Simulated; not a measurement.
Rows from a G0W0 calculation on SiS2 (1T monolayer) (G0W0 on PBE, plane waves, PAW; PAW set soft_1; 6×6×1 mesh, 85 empty bands, screening to 27 eV, PAW set soft_1 files), in eV. Spin-orbit coupling is left out.

```csv
row,k,band,start,Σx,Σc at the solution,Vxc
A,"(0.000, -0.500, 0.000)",c1,-5.075,-9.087,-2.841,-13.098
B,"(0.000, 0.167, 0.000)",c1,-2.813,-9.522,-3.378,-14.302
C,"(0.000, 0.167, 0.000)",c2,-1.032,-7.166,-3.322,-11.639
D,"(0.000, -0.500, 0.000)",c2,-1.337,-7.437,-3.680,-12.396
E,"(0.000, -0.500, 0.000)",v1,-7.059,-18.111,2.381,-15.525
F,"(0.000, 0.167, 0.000)",v1,-6.481,-18.344,2.221,-16.002
```

**Question.** Give the quasiparticle energies and the shift of each level.

The quasiparticle equation reads E = start + Σx + Σc(E) − Vxc.

```csv
row,E (eV),shift (eV)
A,-3.905,+1.170
B,-1.411,+1.402
C,0.120,+1.151
D,-0.057,+1.279
E,-7.263,−0.204
F,-6.603,−0.122
```

The gap over the computed points goes from 1.41 eV to 2.70 eV.

Limits: not at the basis limit; coarse mesh for a sheet.

Run time: 9.1 s on 4 threads of Arm Neoverse V1, shared host (G0W0, PBE, SiS2, 3 atoms, k-mesh 6×6×1, cutoff 420 eV, 85 empty bands, screening cutoff 27 eV, contour deformation).

[Paths, hosts, dates, memory and timing lines, banners, echoed tables and standing remarks are left out of the program output.]

[Logs are printed without paths, hosts, clocks, repeated set-up lines and the standing remarks that a program may print on its own settings, such as how far it seeks lower states.]

[Runs of the session that timed out or met a known fault of the program may be left out.]

[Cells called generated may have been cut or substituted from an entry of the Crystallography Open Database or the Materials Project.]

[Hosts, paths, dates, database ids (printed as entryN), source tags and the programs' standing remarks are cut or masked in the printed files.]
